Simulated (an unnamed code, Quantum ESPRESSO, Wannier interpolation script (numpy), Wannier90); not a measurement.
# free-standing triangular Re monolayer, spacing 2.74 A: intrinsic Hall effects, part 2 of 3

Aim: the intrinsic anomalous Hall and Nernst conductivities of free-standing triangular Re monolayer, spacing 2.74 A, and how far they are converged.

Quantum ESPRESSO and Wannier90; PBE, plane waves, spinors with spin–orbit coupling; Wannier interpolation.

So far. Step 2 (SCF on spinors): The largest moment ends at 0.25 μB, far under the largest typed one.

**7. Check of the interpolation**

Level of this step: PBE plane-wave DFT on spinors with spin-orbit coupling, PseudoDojo norm-conserving fully relativistic potentials; Wannier interpolation (Wannier90).

Before any sum the model is held against the path.

w.win reads:

```
(the same file with)
geninterp = true
```

The run is started by

```
$ OMP_NUM_THREADS=1 postw90.x w > geninterp.out
```

What it wrote:

```text
[excerpt: banners, tables of k-points and intermediate centres left out]
                                    SYSTEM
                                    ------
                              Lattice Vectors (Ang)
                    a_1     2.740000   0.000000   0.000000
                    a_2    -1.370000   2.372910   0.000000
                    a_3     0.000000   0.000000  14.000000
                   Unit Cell Volume:      91.02483  (Ang^3)
                        Reciprocal-Space Vectors (Ang^-1)
                    b_1     2.293133   1.323941  -0.000000
                    b_2     0.000000   2.647882   0.000000
                    b_3     0.000000  -0.000000   0.448799
 *----------------------------------------------------------------------------*
 |   Site       Fractional Coordinate          Cartesian Coordinate (Ang)     |
 +----------------------------------------------------------------------------+
 | re   1   0.00000   0.00000   0.50000   |    0.00000   0.00000   7.00000    |
 *----------------------------------------------------------------------------*
 *-------------------------------- POSTW90 -----------------------------------*
 |  Number of Wannier Functions               :                18             |
 |  Number of electrons per state             :                 1             |
 |  Scissor shift applied to conduction bands :             0.000             |
 |  Number of valence bands                   :       not defined             |
 |  Fermi energy (eV)                         :             0.000             |
 |  Output verbosity (1=low, 5=high)          :                 1             |
 |  Timing Level (1=low, 5=high)              :                 1             |
 |  Optimisation (0=memory, 3=speed)          :                 3             |
[... cut ...]
 *----------------------------------------------------------------------------*
 *----------------------------------------------------------------------------*
 *------------------------Generic Band Interpolation--------------------------*
 |  Compute Properties at given k-points      :                 T             |
 |  Calculate band gradients                  :                 F             |
 |  Write data into a single file             :                 T             |
 *----------------------------------------------------------------------------*
 *---------------------------------- K-MESH ----------------------------------*
 +----------------------------------------------------------------------------+
 |                    Distance to Nearest-Neighbour Shells                    |
 |                    ------------------------------------                    |
 |          Shell             Distance (Ang^-1)          Multiplicity         |
 |          -----             -----------------          ------------         |
 +----------------------------------------------------------------------------+
 | The b-vectors are chosen automatically                                     |
 | The following shells are used:                       1,  2                 |
 +----------------------------------------------------------------------------+
 |                        Shell   # Nearest-Neighbours                        |
 |                        -----   --------------------                        |
 |                          1               6                                 |
 |                          2               2                                 |
 +----------------------------------------------------------------------------+
 | Completeness relation is fully satisfied [Eq. (B1), PRB 56, 12847 (1997)]  |
 +----------------------------------------------------------------------------+
 |                  b_k Vectors (Ang^-1) and Weights (Ang^2)                  |
 |                  ----------------------------------------                  |
 |            No.         b_k(x)      b_k(y)      b_k(z)        w_b           |
 |            ---        --------------------------------     --------        |
 +----------------------------------------------------------------------------+
 |                           b_k Directions (Ang^-1)                          |
 |                           -----------------------                          |
 |            No.           x           y           z                         |
 |            ---        --------------------------------                     |
 +----------------------------------------------------------------------------+
 Reading restart information from file w.chk :
 written on   at 20:40:12 ... done
 *---------------------------------------------------------------------------*
 |                      Generic Band Interpolation routines                  |
 *---------------------------------------------------------------------------*
 |                                All done.                                  |
 *---------------------------------------------------------------------------*
 All done: postw90 exiting
```

Wannier model against the run's bands. The electronic bands at the labelled points (eV, zero at the Fermi level; # counts the bands kept):

| point | #5 | #6 | #7 | #8 | #9 | #10 | #11 | #12 |
| --- | --- | --- | --- | --- | --- | --- | --- | --- |
| Γ | -1.20 | -1.11 | -0.41 | -0.31 | 0.72 | 0.94 | 2.08 | 2.28 |
| halfway | -1.49 | -1.42 | -0.83 | -0.41 | 1.35 | 1.40 | 1.90 | 2.04 |
| M | 0.10 | 0.66 | 1.39 | 1.51 | 2.60 | 2.67 | 4.61 | 4.73 |
| halfway | -0.01 | 0.03 | 0.46 | 0.67 | 0.72 | 1.00 | 7.04 | 7.13 |
| K | -1.51 | -1.45 | -1.04 | -0.96 | 0.50 | 1.10 | 7.49 | 7.66 |
| halfway | -1.72 | -1.61 | -0.77 | -0.25 | 1.30 | 1.47 | 2.51 | 2.61 |
| Γ | -1.20 | -1.11 | -0.41 | -0.31 | 0.72 | 0.94 | 2.08 | 2.28 |

The same for DFT:

```csv
point,#5,#6,#7,#8,#9,#10,#11,#12
Γ,-1.20,-1.11,-0.41,-0.31,0.72,0.94,2.08,2.28
M,0.10,0.66,1.39,1.51,2.60,2.67,4.61,4.73
K,-1.51,-1.45,-1.04,-0.96,0.50,1.10,7.41,7.58
Γ,-1.20,-1.11,-0.41,-0.31,0.72,0.94,2.08,2.28
```

Read from the output:

| Property | Result |
| --- | --- |
| miss along the path near the Fermi energy, r.m.s. | 0.0208 eV |
| miss along the path near the Fermi energy, largest | 0.0953 eV |

**8. Hall conductivity by postw90**

postw90 sums the same curvature point by point at zero temperature, here on a coarse mesh as a check of size and sign.

w.win reads:

```
(the same file with)
berry = true
berry_task = ahc
berry_kmesh = 66 66 1
fermi_energy_min = -1.7425
fermi_energy_max = 0.2575
fermi_energy_step = 0.1
```

The run is started by

```
$ OMP_NUM_THREADS=1 mpirun -n 2 postw90.x w > ahc.out
```

What it wrote:

```text
[excerpt: banners, tables of k-points and intermediate centres left out]
                                    SYSTEM
                                    ------
                              Lattice Vectors (Ang)
                    a_1     2.740000   0.000000   0.000000
                    a_2    -1.370000   2.372910   0.000000
                    a_3     0.000000   0.000000  14.000000
                   Unit Cell Volume:      91.02483  (Ang^3)
                        Reciprocal-Space Vectors (Ang^-1)
                    b_1     2.293133   1.323941  -0.000000
                    b_2     0.000000   2.647882   0.000000
                    b_3     0.000000  -0.000000   0.448799
 *----------------------------------------------------------------------------*
 |   Site       Fractional Coordinate          Cartesian Coordinate (Ang)     |
 +----------------------------------------------------------------------------+
 | re   1   0.00000   0.00000   0.50000   |    0.00000   0.00000   7.00000    |
 *----------------------------------------------------------------------------*
 *-------------------------------- POSTW90 -----------------------------------*
 |  Number of Wannier Functions               :                18             |
 |  Number of electrons per state             :                 1             |
 |  Scissor shift applied to conduction bands :             0.000             |
 |  Number of valence bands                   :       not defined             |
 |  Fermi energy     :      21 steps from   -1.742 to    0.258 eV             |
 |  Output verbosity (1=low, 5=high)          :                 1             |
 |  Timing Level (1=low, 5=high)              :                 1             |
 |  Optimisation (0=memory, 3=speed)          :                 3             |
[... cut ...]
 ==========    -0.0000     0.0000  -202.9046
 Fermi energy (ev):   -0.7425
  Points triggering refinement:   30( 0.69%)
 AHC (S/cm)       x          y          z
 ==========    -0.0000     0.0000  -551.8163
 Fermi energy (ev):   -0.6425
  Points triggering refinement:   12( 0.28%)
 AHC (S/cm)       x          y          z
 ==========    -0.0000     0.0000   105.0821
 Fermi energy (ev):   -0.5425
  Points triggering refinement:    0( 0.00%)
 AHC (S/cm)       x          y          z
 ==========    -0.0000     0.0000   290.5112
 Fermi energy (ev):   -0.4425
  Points triggering refinement:   12( 0.28%)
 AHC (S/cm)       x          y          z
 ==========    -0.0000     0.0000   587.2441
 Fermi energy (ev):   -0.3425
  Points triggering refinement:   12( 0.28%)
 AHC (S/cm)       x          y          z
 ==========    -0.0000     0.0000   654.3894
 Fermi energy (ev):   -0.2425
  Points triggering refinement:   12( 0.28%)
 AHC (S/cm)       x          y          z
 ==========    -0.0000     0.0000   554.9600
 Fermi energy (ev):   -0.1425
  Points triggering refinement:    0( 0.00%)
 AHC (S/cm)       x          y          z
 ==========    -0.0000     0.0000   230.3000
 Fermi energy (ev):   -0.0425
  Points triggering refinement:    0( 0.00%)
 AHC (S/cm)       x          y          z
 ==========     0.0000    -0.0000    85.5701
 Fermi energy (ev):    0.0575
  Points triggering refinement:    0( 0.00%)
 AHC (S/cm)       x          y          z
 ==========    -0.0000    -0.0000     9.6372
 Fermi energy (ev):    0.1575
  Points triggering refinement:    0( 0.00%)
 AHC (S/cm)       x          y          z
 ==========     0.0000    -0.0000   -93.6071
 Fermi energy (ev):    0.2575
  Points triggering refinement:    0( 0.00%)
 AHC (S/cm)       x          y          z
 ==========     0.0000     0.0000  -239.7665
 All done: postw90 exiting
```

T = 0 K, mesh [66, 66, 1]. Table of anomalous Hall conductivity, xy by shift of the Fermi energy, zero at the Fermi energy typed for the model:

```
shift of the Fermi energy (eV)  anomalous Hall conductivity, xy (e²/h)
                        -1.000                                  -0.189
                        -0.900                                  -0.129
                        -0.800                                  -0.617
                        -0.700                                  -0.777
                        -0.600                                  -0.287
                        -0.500                                  -0.205
                        -0.400                                  -0.467
                        -0.300                                  -0.492
                        -0.200                                  -0.764
                        -0.100                                  -0.733
                         0.000                                   -1.99
                         0.100                                    0.38
                         0.200                                    1.05
                         0.300                                    2.12
                         0.400                                    2.37
                         0.500                                    2.01
                         0.600                                   0.832
                         0.700                                   0.309
                         0.800                                   0.035
                         0.900                                  -0.338
                         1.000                                  -0.867
```

The scan is centred on the Fermi energy typed for the model. At zero temperature and on this coarse mesh it is a rough check: at zero shift it gives -1.994 against -0.263 from the script's dense sum, whose Fermi energy is moved by +54 meV.

[end of part 2 of 3]

[Logs and program files are shortened in this print: banners, set-up blocks, solver, clock and traceback lines can be left out without a mark of their own.]

[Logs are printed without paths, hosts, clocks, repeated set-up lines and the standing remarks that a program may print on its own settings, such as how far it seeks lower states.]

[Hosts, paths, dates, database ids (printed as entryN), source tags and the programs' standing remarks are cut or masked in the printed files.]

[Where a cell is said to come from a database of computed structures, the database is the Materials Project.]

[Lattice constants of own cells that a recipe calls measured were typed without a cited source.]

[This study's Quantum ESPRESSO runs used version 7.5.]
